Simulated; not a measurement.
# Simulated STM of honeycomb InSb on Pd(111), part 2 of 4

Wanted: filled- and empty-state images of honeycomb InSb on Pd(111).

Plane-wave DFT, PBE-D3(BJ), built-in PAW (the session's first sound run).

So far, work function, upper face (eV): step 2 (relaxing the slab) 4.17.

## Step 3: Images and spectra

This step: plane-wave DFT, PBE-D3(BJ), built-in PAW; Tersoff-Hamann images.

In the Tersoff-Hamann model the current follows the density of the states between the Fermi level and the bias, at the tip's place. That density is a faint tail, so the mesh is dense, empty bands are added and converged tightly, and narrow windows give the spectrum.

Input file input.yaml:

```yaml
crystal:
  lattice:
    - [4.65, 0.0, 0.0]
    - [-2.325, 4.0270181276, 0.0]
    - [0.0, 0.0, 26.7876776414]
  atoms:
    - { symbol: Pd, position: [0.0, 0.0, 0.3173100749] }
    - { symbol: Pd, position: [0.3333333333, 0.6666666667, 0.3173100749] }
    - { symbol: Pd, position: [0.6666666667, 0.3333333333, 0.3173100749] }
    - { symbol: Pd, position: [0.0, 0.33333333, 0.4011505846] }
    - { symbol: Pd, position: [0.33333333, 0.0, 0.4011505846] }
    - { symbol: Pd, position: [0.66666667, 0.66666667, 0.4011505846] }
    - { symbol: Pd, position: [-0.0066625758, 0.6663567468, 0.4872515374] }
    - { symbol: Pd, position: [0.3336432532, 0.3269806773, 0.4872515374] }
    - { symbol: Pd, position: [0.6730193227, 0.0066625758, 0.4872515374] }
    - { symbol: Pd, position: [0.0, 0.0, 0.5786053966] }
    - { symbol: Pd, position: [0.3333333333, 0.6666666667, 0.5671045847] }
    - { symbol: Pd, position: [0.6666666667, 0.3333333333, 0.5820206657] }
    - { symbol: Sb, position: [0.6666666667, 0.3333333333, 0.683373911] }
    - { symbol: In, position: [0.3333333333, 0.6666666667, 0.6625106242] }
kpoints:
  mp_grid: { grid: [18, 18, 1] }
hamiltonian:
  xc: pbe
  dispersion: d3bj
scf:
  occupations: { method: fermi_dirac, width: 0.05 }
  convergence: { dr2_threshold: 1.0e-09 }
  n_extra_bands: 28
efield:
  axis: 3
  dipole_correction: true
  ramp_position: 0.97
  ramp_width: 0.06
output:
  band_densities:
    - { e_range: [-0.05, 0] }
    - { e_range: [-0.4, 0] }
    - { e_range: [-1.2, 0] }
    - { e_range: [0, 0.05] }
    - { e_range: [0, 0.4] }
    - { e_range: [0, 1.2] }
    - { e_range: [-2.0, -1.8] }
    - { e_range: [-1.8, -1.6] }
    - { e_range: [-1.6, -1.4] }
    - { e_range: [-1.4, -1.2] }
    - { e_range: [-1.2, -1.0] }
    - { e_range: [-1.0, -0.8] }
    - { e_range: [-0.8, -0.6] }
    - { e_range: [-0.6, -0.4] }
    - { e_range: [-0.4, -0.2] }
    - { e_range: [-0.2, 0.0] }
    - { e_range: [0.0, 0.2] }
    - { e_range: [0.2, 0.4] }
    - { e_range: [0.4, 0.6] }
    - { e_range: [0.6, 0.8] }
    - { e_range: [0.8, 1.0] }
    - { e_range: [1.0, 1.2] }
    - { e_range: [1.2, 1.4] }
    - { e_range: [1.4, 1.6] }
    - { e_range: [1.6, 1.8] }
    - { e_range: [1.8, 2.0] }
  band_residual_tolerance: 0.0001
  dos: { projected: true, e_range: [-5, 4] }
  write_potential: true
  write_density: true
  volumetric_format: npy
```

The run is started by

```
dft run input.yaml --threads 4 --pin off --max-ram 12288MiB --backend cpu --events-out ev --progress --plain --runs-dir out
```

Numbers of over 12 decimals in the logs are rounded to 6 here.

Log:

```text
[...]
Crystal: 14 atoms, lattice volume = 501.616 Å³
Basis set: ecut = 420 eV, 9863 PW (Γ)
Bands: 150, of which v1, the nominal top of the filled ones, is band 122 counted from 1 (121 counted from 0)
Symmetry: 3 space group operations
[...]
k-points: 56 of 324 (time reversal used)
[...]
SCF iter   1: F=—  HF=-95761.841883 eV  |F-HF|=—  |Δ(HF+E_count)|=         —  Δρ=1.07e-2  dr2=6.01e0  ethr=1.77e-3  p=0.127 e·Å  D=4.59e-2 V/Å  ΔV_dip=-1.23 eV  dr2_dipole=1.11e0  V_vac-E_F(+/−)=3.75/4.98 eV  ⟨swp⟩=8.6  Hψ=38529  notcnv=0  defer=453
[...]
SCF iter  14: F=-95761.687303 eV  HF=-95761.687303 eV  |F-HF|=2.76e-10  |Δ(HF+E_count)|=  1.31e-10  Δρ=2.36e-7  dr2=4.87e-10  ethr=1.00e-12  p=0.115 e·Å  D=4.13e-2 V/Å  ΔV_dip=-1.11 eV  dr2_dipole=4.19e-12  V_vac-E_F(+/−)=4.18/5.29 eV  ⟨swp⟩=20.4  Hψ=35572  notcnv=0
SCF 1 converged in 14 iterations: F = -95761.687303 eV  dr2 = 4.87e-10
[...]
WARN: The output density's exchange-correlation potential varies sharply where the density is thin. Do not read a vacuum level from v_tot or v_xc, or from such a field of the output density. On a cell that repeats whose density bears no net charge and no dipole along the vacuum's axis use v_es (v_loc + v_h of the components); under efield.dipole_correction with no amplitude use v_es + v_field, which holds any externa [...]
SCF converged after 14 iterations
Free energy (F): -95761.687303 eV
[...]
Internal energy: -95761.504391 eV  (E = F + TS)
E sigma→0 (E₀):  -95761.595847 eV
Entropy (-TS):   -0.182912 eV (-13.065 meV/atom)
Fermi energy:    5.560280 eV
Dipole field:    D = 0.041324 V/Å  (p = 0.114555 e·Å, saw-weighted, corrected)
Work function:   Φ+ = 4.1793 eV   Φ− = 5.2863 eV
[...]
--- Band table (eV; the first three rows and the last of 56) ---
  k-point 0: bands = [... 118 lower, 5.1943, 5.2339, 5.2339, 5.3509, 5.3509, 5.4461, 5.4461, 5.9238, ... 24 higher]
  k-point 1: bands = [... 118 lower, 5.1861, 5.2315, 5.2538, 5.3272, 5.3839, 5.4169, 5.4553, 6.2303, ... 24 higher]
  k-point 2: bands = [... 118 lower, 5.1724, 5.2345, 5.3109, 5.3697, 5.4356, 5.5155, 5.5297, 6.7094, ... 24 higher]
  k-point 55: bands = [... 118 lower, 5.1322, 5.1621, 5.1746, 5.1770, 5.2690, 5.4047, 5.4516, 5.5073, ... 24 higher]
--- Band densities, each state counted as filled ---
  window                                       electrons  max residual (eV)  cut levels
  e_range: [-0.05, 0]                           1.160494             4.5e-6           0
  e_range: [-0.4, 0]                           11.141975             4.5e-6           0
  e_range: [-1.2, 0]                           31.037037             4.5e-6           0
  e_range: [0, 0.05]                            0.555556             5.4e-6           0
  e_range: [0, 0.4]                             5.092593             1.3e-5           0
  e_range: [0, 1.2]                             8.111111             4.8e-5           0
  e_range: [-2, -1.8]                           4.672840             1.8e-6           0
  e_range: [-1.8, -1.6]                         4.074074             1.7e-6           0
  e_range: [-1.6, -1.4]                         4.827160             1.6e-6           0
  e_range: [-1.4, -1.2]                         4.753086             1.5e-6           0
  e_range: [-1.2, -1]                           5.444444             1.5e-6           0
  e_range: [-1, -0.8]                           5.518519             2.1e-6           0
  e_range: [-0.8, -0.6]                         4.117284             2.3e-6           0
  e_range: [-0.6, -0.4]                         4.814815             2.3e-6           0
  e_range: [-0.4, -0.2]                         5.265432             2.3e-6           0
  e_range: [-0.2, 0]                            5.876543             4.5e-6           0
  e_range: [0, 0.2]                             3.907407             8.3e-6           0
  e_range: [0.2, 0.4]                           1.185185             1.3e-5           0
  e_range: [0.4, 0.6]                           0.648148             3.7e-5           0
  e_range: [0.6, 0.8]                           0.685185             4.4e-5           0
  e_range: [0.8, 1]                             1.092593             4.7e-5           0
  e_range: [1, 1.2]                             0.592593             4.8e-5           0
  e_range: [1.2, 1.4]                           0.462963             1.7e-5           0
  e_range: [1.4, 1.6]                           0.962963             3.4e-5           0
  e_range: [1.6, 1.8]                           1.197531             4.0e-5           0
  e_range: [1.8, 2]                             1.148148             2.3e-5           0
```

Elapsed: 3.7 min, on 4 threads of Arm Neoverse V2, shared host; peak memory 4.6 GiB; 14 min of CPU time.

Numbers from this step:

| Item | Value |
| --- | --- |
| energy at zero smearing | -95761.5958 eV |
| work function, upper face | 4.179 eV |
| work function, lower face | 5.286 eV |
| dipole along the normal | 0.1146 e·Å |
| decay constant at -0.05 V | 1.157 Å⁻¹ |
| decay constant at -0.4 V | 1.150 Å⁻¹ |
| decay constant at -1.2 V | 1.199 Å⁻¹ |
| decay constant at +0.05 V | 1.203 Å⁻¹ |
| decay constant at +0.4 V | 1.122 Å⁻¹ |
| decay constant at +1.2 V | 1.055 Å⁻¹ |
| step between the vacuum levels | -1.107 eV |

Tip height over the top atom over a1 and a2. Constant current at the density 3.397e-06 e/Å^3, sample bias +0.4 V.

Values in Å, 16 rows by 16 columns:
```
4.22 4.25 4.29 4.35 4.40 4.45 4.48 4.49 4.49 4.48 4.45 4.40 4.35 4.29 4.25 4.22
4.28 4.29 4.32 4.35 4.38 4.41 4.43 4.43 4.43 4.41 4.38 4.35 4.32 4.29 4.28 4.27
4.35 4.35 4.35 4.36 4.37 4.38 4.38 4.38 4.38 4.37 4.36 4.35 4.35 4.35 4.35 4.35
4.42 4.40 4.38 4.37 4.36 4.35 4.34 4.35 4.36 4.37 4.38 4.40 4.42 4.43 4.43 4.43
4.48 4.45 4.41 4.38 4.35 4.33 4.33 4.35 4.38 4.41 4.45 4.48 4.50 4.51 4.51 4.50
4.52 4.48 4.43 4.38 4.34 4.33 4.34 4.38 4.43 4.48 4.52 4.56 4.58 4.59 4.58 4.56
4.55 4.49 4.43 4.38 4.35 4.35 4.38 4.43 4.49 4.55 4.60 4.63 4.64 4.64 4.63 4.60
4.56 4.49 4.43 4.38 4.36 4.38 4.43 4.49 4.56 4.62 4.66 4.68 4.69 4.68 4.66 4.62
4.55 4.48 4.41 4.37 4.37 4.41 4.48 4.55 4.62 4.67 4.70 4.72 4.72 4.70 4.67 4.62
4.52 4.45 4.38 4.36 4.38 4.45 4.52 4.60 4.66 4.70 4.73 4.74 4.73 4.70 4.66 4.60
4.48 4.40 4.35 4.35 4.40 4.48 4.56 4.63 4.68 4.72 4.74 4.74 4.72 4.68 4.63 4.56
4.42 4.35 4.32 4.35 4.42 4.50 4.58 4.64 4.69 4.72 4.73 4.72 4.69 4.64 4.58 4.50
4.35 4.29 4.29 4.35 4.43 4.51 4.59 4.64 4.68 4.70 4.70 4.68 4.64 4.59 4.51 4.43
4.28 4.25 4.28 4.35 4.43 4.51 4.58 4.63 4.66 4.67 4.66 4.63 4.58 4.51 4.43 4.35
4.22 4.22 4.27 4.35 4.43 4.50 4.56 4.60 4.62 4.62 4.60 4.56 4.50 4.43 4.35 4.27
4.20 4.22 4.28 4.35 4.42 4.48 4.52 4.55 4.56 4.55 4.52 4.48 4.42 4.35 4.28 4.22
```
Columns: a1 from 0 to 0.938; rows upwards: a2 from 0 to 0.938.

Tip height over the top atom over a1 and a2. Constant current at the density 3.808e-04 e/Å^3, sample bias +1.2 V.

Values in Å, 16 rows by 16 columns:
```
2.32 2.39 2.51 2.65 2.77 2.86 2.92 2.95 2.95 2.92 2.86 2.77 2.65 2.51 2.39 2.32
2.48 2.51 2.57 2.65 2.72 2.78 2.82 2.83 2.82 2.78 2.72 2.65 2.57 2.51 2.48 2.47
2.66 2.65 2.65 2.66 2.69 2.72 2.73 2.73 2.72 2.69 2.66 2.65 2.65 2.66 2.67 2.67
2.81 2.77 2.72 2.69 2.68 2.67 2.68 2.67 2.68 2.69 2.72 2.77 2.81 2.84 2.85 2.84
2.93 2.86 2.78 2.72 2.67 2.66 2.66 2.67 2.72 2.78 2.86 2.93 2.98 3.01 3.01 2.98
3.01 2.92 2.82 2.73 2.68 2.66 2.68 2.73 2.82 2.92 3.01 3.08 3.12 3.14 3.12 3.08
3.06 2.95 2.83 2.73 2.67 2.67 2.73 2.83 2.95 3.06 3.15 3.21 3.23 3.23 3.21 3.15
3.08 2.95 2.82 2.72 2.68 2.72 2.82 2.95 3.08 3.18 3.25 3.30 3.31 3.30 3.25 3.18
3.06 2.92 2.78 2.69 2.69 2.78 2.92 3.06 3.18 3.27 3.33 3.36 3.36 3.33 3.27 3.18
3.01 2.86 2.72 2.66 2.72 2.86 3.01 3.15 3.25 3.33 3.37 3.39 3.37 3.33 3.25 3.15
2.93 2.77 2.65 2.65 2.77 2.93 3.08 3.21 3.30 3.36 3.39 3.39 3.36 3.30 3.21 3.08
2.81 2.65 2.57 2.65 2.81 2.98 3.12 3.23 3.31 3.36 3.37 3.36 3.31 3.23 3.12 2.98
2.66 2.51 2.51 2.66 2.84 3.01 3.14 3.23 3.30 3.33 3.33 3.30 3.23 3.14 3.01 2.84
2.48 2.39 2.48 2.67 2.85 3.01 3.12 3.21 3.25 3.27 3.25 3.21 3.12 3.01 2.85 2.67
2.32 2.32 2.47 2.67 2.84 2.98 3.08 3.15 3.18 3.18 3.15 3.08 2.98 2.84 2.67 2.47
2.24 2.32 2.48 2.66 2.81 2.93 3.01 3.06 3.08 3.06 3.01 2.93 2.81 2.66 2.48 2.32
```
Columns: a1 from 0 to 0.938; rows upwards: a2 from 0 to 0.938.

Tip height over the top atom over a1 and a2. Constant current at the density 2.612e-06 e/Å^3, sample bias -0.4 V.

Ten even steps from '0' (4.33 Å) to '9' (4.67 Å):
```
0012344444432100
1112233333221111
2222222222222222
3322222222233333
4432222223445555
5432222234566666
5432222346677776
6432223467888887
6432234578999987
5422245689999986
4322346789999876
3212356789998765
2112356789987653
1012356788876532
0012356677665321
0012345665543210
```
Columns: a1 from 0 to 0.938; rows upwards: a2 from 0 to 0.938.

Tip height over the top atom over a1 and a2. Constant current at the density 4.646e-06 e/Å^3, sample bias -1.2 V.

Ten even steps from '0' (4.34 Å) to '9' (4.66 Å):
```
0012344554432100
1112333433321111
2222233332222222
3332222222333333
4433222233445555
5433222334566666
6543223456677776
6533233567888887
6432234678999987
5432345689999986
4322346789999876
3212356789998765
2112356789987653
1012356788876532
0012356677665321
0012345666543210
```
Columns: a1 from 0 to 0.938; rows upwards: a2 from 0 to 0.938.

Density over a1 and a2. Constant height 4.5 Å over the top atom, sample bias -0.05 V.

Ten even steps from '0' (2.85 × 1e-7 e/Å³) to '9' (9.02 × 1e-7 e/Å³):
```
0001223333221000
0011222222211000
1111222222111111
2222211122222222
3222111122233333
4322111223445554
4322112234566665
5322222356788876
4322223467899876
4221224578999875
3211234689999864
2111235689998653
1001235688886532
0001235677765321
0001234566543210
0001234454432100
```
Columns: a1 from 0 to 0.938; rows upwards: a2 from 0 to 0.938.

The local density of states 4 A over the top atom by energy, zero at the Fermi level; values in e/(Å³ eV):

| energy (eV) | mean over the cell | over In (atom 14) | over Sb (atom 13) |
| --- | --- | --- | --- |
| -1.90 | 8.3e-6 | 7.3e-6 | 1.2e-5 |
| -1.70 | 7.1e-6 | 6.0e-6 | 1.0e-5 |
| -1.50 | 8.3e-6 | 4.6e-6 | 1.6e-5 |
| -1.30 | 7.3e-6 | 3.7e-6 | 1.6e-5 |
| -1.10 | 7.0e-6 | 5.4e-6 | 1.3e-5 |
| -0.90 | 7.4e-6 | 6.4e-6 | 1.1e-5 |
| -0.70 | 1.1e-5 | 7.6e-6 | 1.7e-5 |
| -0.50 | 1.1e-5 | 9.1e-6 | 1.6e-5 |
| -0.30 | 1.7e-5 | 1.3e-5 | 2.6e-5 |
| -0.10 | 2.5e-5 | 1.8e-5 | 4.5e-5 |
| -0.03 | 3.3e-5 | 2.4e-5 | 6.4e-5 |
| 0.03 | 2.3e-5 | 1.4e-5 | 5.2e-5 |
| 0.10 | 2.4e-5 | 1.6e-5 | 4.9e-5 |
| 0.30 | 2.8e-5 | 1.7e-5 | 5.8e-5 |
| 0.50 | 3.2e-5 | 2.4e-5 | 5.2e-5 |
| 0.70 | 3.5e-5 | 2.9e-5 | 5.6e-5 |
| 0.90 | 7.4e-5 | 3.9e-5 | 1.6e-4 |
| 1.10 | 4.2e-5 | 2.6e-5 | 7.9e-5 |
| 1.30 | 3.3e-5 | 1.8e-5 | 6.2e-5 |
| 1.50 | 9.7e-5 | 8.1e-5 | 1.1e-4 |
| 1.70 | 1.4e-4 | 1.2e-4 | 1.7e-4 |
| 1.90 | 1.4e-4 | 1.1e-4 | 2.1e-4 |

States from -1.2 to 0 eV. The planar mean of the window's density by height over the top atom:

| height over the top atom (Å) | planar mean of the window's density (e/Å³) |
| --- | --- |
| 1.50 | 0.00564 |
| 1.75 | 0.00323 |
| 2.00 | 0.00181 |
| 2.25 | 0.00100 |
| 2.50 | 5.5e-4 |
| 2.75 | 3.1e-4 |
| 3.00 | 1.7e-4 |
| 3.25 | 9.3e-5 |
| 3.50 | 5.1e-5 |
| 3.75 | 2.8e-5 |
| 4.00 | 1.5e-5 |
| 4.25 | 8.5e-6 |
| 4.50 | 4.6e-6 |
| 4.75 | 2.5e-6 |
| 5.00 | 1.4e-6 |
| 5.25 | 7.7e-7 |
| 5.50 | 4.2e-7 |
| 5.75 | 2.3e-7 |
| 6.00 | 1.3e-7 |
| 6.25 | 7.0e-8 |
| 6.50 | 3.9e-8 |
| 6.75 | 2.1e-8 |

Projected DOS per atom over height of the atomic layer and energy from the Fermi level. Layers: Pd3 Pd3 Pd3 Pd3 In Sb from below.

Ten even steps from '_' (0.01 states/eV) to '@' (2.53 states/eV), each cell a mean:
```
________..__
________--..
________::..
________....
________::::
________----
________....
________....
__________..
++**++==__..
@@@@%%++__::
##++**%%..--
%%**##%%..::
##==**##..::
##++++##::--
@@##%%@@::--
%%######::==
++##**##..::
++++****..::
==++++**....
**@@####..__
==%%##==..__
```
Columns: height of the atomic layer (Å) from 8.5 to 18.3 (not evenly spaced); rows upwards: energy from the Fermi level (eV) from -4.97 to 3.92.

Band density in the ca plane at fractional y = 0.327, with atoms of Pd and Sb within 0.2 Å of it.

Ten steps, logarithmic in the rise over the least value, from '0' (0.000 Å⁻³) to '9' (0.059 Å⁻³), each cell a mean:
```
21158998631111111122211111001110000000000000
64226875311111111256521122112221000000000000
97412432101111112479741122112332100000000000
98620110001111123679861122232332100000000000
98520110001122123579751122222332100000000000
75311111013465322368631122012321100000000000
43101111136798531134421111112211000000000000
11000010148999841111110111001110000000000000
11000121136899741121110110000000000000000000
21112465213776421222111000000000000000000000
21136798521343211222110000000000000000000000
11258999731111101111110110000000000000000000
```
Columns run along c (16.0 Å, from fractional 0.32 to 0.92 of the cell), rows up along a (4.7 Å). Atoms in or near the plane, at fractional coordinates: Pd at (0.40, 0.00), Pd at (0.49, 0.33), Pd at (0.58, 0.67), Sb at (0.68, 0.67).

Band density in the ca plane at fractional y = 0.327, with atoms of Pd and Sb within 0.2 Å of it.

Ten steps, logarithmic in the rise over the least value, from '0' (0.00 Å⁻³) to '9' (0.73 Å⁻³), each cell a mean:
```
11147998520111000011110001111100000000000000
54126776310111100134421011111110000000000000
87412332100111111367631111111211000000000000
99620110000110012467641111221211000000000000
98620110001111112468641111111211000000000000
76311111012454311356521111111110000000000000
32100111025787631123210011111110000000000000
11000010147999741011100001111000000000000000
11001111136898741011000000000000000000000000
11013455313676420111110000000000000000000000
11136788521332110111110000000000000000000000
10147998520010000011100000000000000000000000
```
Columns run along c (16.0 Å, from fractional 0.32 to 0.92 of the cell), rows up along a (4.7 Å). Atoms in or near the plane, at fractional coordinates: Pd at (0.40, 0.00), Pd at (0.49, 0.33), Pd at (0.58, 0.67), Sb at (0.68, 0.67).

Band density in the ca plane at fractional y = 0.327, with atoms of Pd and Sb within 0.2 Å of it.

Ten steps, logarithmic in the rise over the least value, from '0' (0.0 Å⁻³) to '9' (1.4 Å⁻³), each cell a mean:
```
79996311111101122111123322100000000000000000
57775212222113455321223332110000000000000000
23432112221125788632222222210000000000000000
01110001111125898632213322210000000000000000
01111012222125898632212322210000000000000000
12221135554224677531222222210000000000000000
12211258887411333211123332100000000000000000
11111369998421111111122221100000000000000000
12211269997411111111111111000000000000000000
45553246775211222211111110000000000000000000
68885223332111222111111110000000000000000000
79996311111001111111112211000000000000000000
```
Columns run along c (16.0 Å, from fractional 0.37 to 0.97 of the cell), rows up along a (4.7 Å). Atoms in or near the plane, at fractional coordinates: Pd at (0.40, 0.00), Pd at (0.49, 0.33), Pd at (0.58, 0.67), Sb at (0.68, 0.67).

By hand: a state at energy E under a flat barrier decays with κ = 0.512 √(barrier in eV) Å⁻¹. For the window at +0.05 V the mean barrier is 4.18 − (+0.03) = 4.15 eV, so κ = 1.04 Å⁻¹ for states at the zone centre; the fit gives 1.20 Å⁻¹. It is larger, as for states with momentum along the surface, which decay faster.

Over the biases and setpoints the corrugation runs from 0.32 to 1.9 Å.

(Part 2 of 4 ends here.)

[Logs are printed without paths, hosts, clocks, repeated set-up lines and the standing remarks that a program may print on its own settings, such as how far it seeks lower states.]

[Hosts, paths, dates, database ids (printed as entryN), source tags and the programs' standing remarks are cut or masked in the printed files.]
